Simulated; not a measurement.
# Simulated STM of Al(100)-c(2x2)-Cu surface alloy, part 2 of 2

What would an STM show on Al(100)-c(2x2)-Cu surface alloy at several biases?

Plane-wave DFT, LDA, built-in PAW (the session's first sound run).

So far, work function, upper face (eV): step 2 (relaxation) 4.56; step 3 (images and spectra) 4.58.

## (5) A changed input: efield.ramp_width = 0.04 and efield.amplitude = -0.1

Another changed input: it repeats the earlier run that gave the images with efield.ramp_width from 0.06 to 0.04 and efield.amplitude to -0.1; its output block differs too.

Contents of input.yaml:

```yaml
crystal:
  lattice:
    - [4.05, 0.0, 0.0]
    - [0.0, 4.05, 0.0]
    - [0.0, 0.0, 23.551]
  atoms:
    - { symbol: Al, position: [0.0, 0.5, 0.3609188569] }
    - { symbol: Al, position: [0.5, 0.0, 0.3609188569] }
    - { symbol: Al, position: [0.0, 0.0, 0.446902467] }
    - { symbol: Al, position: [0.5, 0.5, 0.446902467] }
    - { symbol: Al, position: [0.0, 0.5, 0.5337746468] }
    - { symbol: Al, position: [0.5, 0.0, 0.5337746468] }
    - { symbol: Al, position: [0.0, 0.0, 0.616137449] }
    - { symbol: Cu, position: [0.5, 0.5, 0.5965643797] }
kpoints:
  mp_grid: { grid: [16, 16, 1] }
hamiltonian:
  xc: lda
scf:
  occupations: { method: fermi_dirac, width: 0.05 }
  convergence: { dr2_threshold: 1.0e-09 }
  n_extra_bands: 18
efield:
  axis: 3
  dipole_correction: true
  ramp_position: 0.97
  ramp_width: 0.04
  amplitude: -0.1
output:
  band_densities: [{ e_range: [-0.7, 0] }, { e_range: [0, 0.7] }]
  write_potential: true
  write_density: true
  volumetric_format: npy
```

Run with:

```console
> dft run input.yaml --threads 2 --pin off --max-ram 3072MiB --backend cpu --events-out ev --progress --plain --runs-dir out
```

Wall time 85 s (2 threads of Arm Neoverse N1, shared host); peak memory 0.99 GiB.

Numbers from this step:

* energy at zero smearing: -10143.2927 eV
* dipole along the normal: -0.08919 e·Å
* decay constant at -0.7 V: 1.171 Å⁻¹
* decay constant at +0.7 V: 1.165 Å⁻¹

Tip height over the top atom over a1 and a2. Constant current at the density 2.754e-04 e/Å^3, sample bias -0.7 V.

Ten even steps from '_' (2.77 Å) to '@' (3.23 Å), each cell a mean:
```
@@@@@@@@@@%%%%##****++==------::------==++****##%%%%@@@@@@@@
@@@@@@@@%%%%####**++++==----::::::----==++++**####%%%%@@@@@@
@@@@@@%%%%####****++====--::::::::::--====++****####%%%%@@@@
%%%%%%%%####****++====--::::::::::::::--====++****####%%%%%%
##########****++====----::::......::::----====++****########
**********++++====--::::..............::::--====++++********
++++++++++====----::::......______......::::----====++++++++
==========------::::......__________......::::------========
------------::::......__________________......::::----------
------::::::::......______________________......::::::::----
::::::::::::........______________________........::::::::::
------::::::::......______________________......::::::::----
----------::::::......__________________......::::::--------
========------::::......______________......::::------======
++++++++======----::::......______......::::----======++++++
********++++====----::::..............::::----====++++******
########****++++====--::::..........::::--====++++****######
%%%%%%######****++====--::::::::::::::--====++****######%%%%
@@%%%%%%%%####**++++==----::::::::::----==++++**####%%%%%%%%
@@@@@@@@%%%%####**++====----::::::----====++**####%%%%@@@@@@
@@@@@@@@@@%%%%##**++++==----::::::----==++++**##%%%%@@@@@@@@
@@@@@@@@@@%%%%##****++==------::------==++****##%%%%@@@@@@@@
```
Columns: a1 from 0 to 0.967; rows upwards: a2 from 0 to 0.967.

Tip height over the top atom over a1 and a2. Constant current at the density 3.361e-04 e/Å^3, sample bias +0.7 V.

Ten even steps from '0' (2.81 Å) to '9' (3.25 Å), each cell a mean:
```
999988776543221112234567788999
999988766543221112234566788999
998887765443211111234456778889
888776655432211111223455667788
777666554332111011123345566677
666555443221110001112234455566
554444332211100000111223344445
433333222110000000001122233333
222222111100000000000111122222
222111110000000000000001111122
111111100000000000000000111111
211111110000000000000001111111
222222111000000000000011122222
333332221110000000001112223333
444443332211000000011223334444
655554433221100000112233445555
776665544322111011122344556667
887776654432211111223445667778
888877665433211111233456677888
999888765543221112234556788899
999988776543221112234567788999
999998776543221112234567789999
```
Columns: a1 from 0 to 0.967; rows upwards: a2 from 0 to 0.967.

```
                                    quantity  this run  earlier run  difference
               dipole along the normal (e·Å)  -0.08919    -0.005429      -0.084
              decay constant at -0.7 V (Å⁻¹)     1.171        1.206      -0.035
corrugation at -0.7 V, setpoint from 3 Å (Å)    0.4622       0.4542      0.0080
              decay constant at +0.7 V (Å⁻¹)     1.165        1.200      -0.035
corrugation at +0.7 V, setpoint from 3 Å (Å)    0.4363       0.4313      0.0050
```

The applied field differs between the two, so the dipoles differ in any case.

Besides the dipole, what moves beyond 0.01 in its unit (for the dipole 0.5 % and 5e-5 e·Å, for corrugations under 0.1 Å a tenth of their size): decay constant at +0.7 V (-0.0346 Å⁻¹) and decay constant at -0.7 V (-0.0346 Å⁻¹).

## (6) What came out

- work function: 4.58 eV
- filled states, sample bias -0.2 V, setpoint the mean density at 3 Å: corrugation 0.69 Å, highest over Al
- filled states, sample bias -0.2 V, setpoint the mean density at 5 Å: corrugation 0.32 Å, highest over Al
- filled states, sample bias -0.7 V, setpoint the mean density at 3 Å: corrugation 0.45 Å, highest over Al
- filled states, sample bias -0.7 V, setpoint the mean density at 5 Å: corrugation 0.20 Å, highest over Al
- filled states, sample bias -1.5 V, setpoint the mean density at 3 Å: corrugation 0.42 Å, highest over Al
- filled states, sample bias -1.5 V, setpoint the mean density at 5 Å: corrugation 0.17 Å, highest over Al
- empty states, sample bias +0.2 V, setpoint the mean density at 3 Å: corrugation 0.23 Å, highest over Al
- empty states, sample bias +0.2 V, setpoint the mean density at 5 Å: corrugation 0.070 Å, highest over Al
- empty states, sample bias +0.7 V, setpoint the mean density at 3 Å: corrugation 0.43 Å, highest over Al
- empty states, sample bias +0.7 V, setpoint the mean density at 5 Å: corrugation 0.24 Å, highest over Al
- empty states, sample bias +1.5 V, setpoint the mean density at 3 Å: corrugation 0.44 Å, highest over Al
- empty states, sample bias +1.5 V, setpoint the mean density at 5 Å: corrugation 0.23 Å, highest over Al

What this shows: The bright spots lie over Al in the filled states and over Al in the empty states, with corrugations from 0.070 to 0.69 Å. Between 3 and 5 Å the density falls as exp(−2κz) with κ from 1.19 to 1.21 Å⁻¹, so the current drops by a factor of 11 to 11 per ångström. The Tersoff-Hamann model takes an s-wave tip and leaves out forces between tip and sample. The in-plane cell was held at the value typed in, not relaxed.

[Logs are printed without paths, hosts, clocks, repeated set-up lines and the standing remarks that a program may print on its own settings, such as how far it seeks lower states.]

[Hosts, paths, dates, database ids (printed as entryN), source tags and the programs' standing remarks are cut or masked in the printed files.]
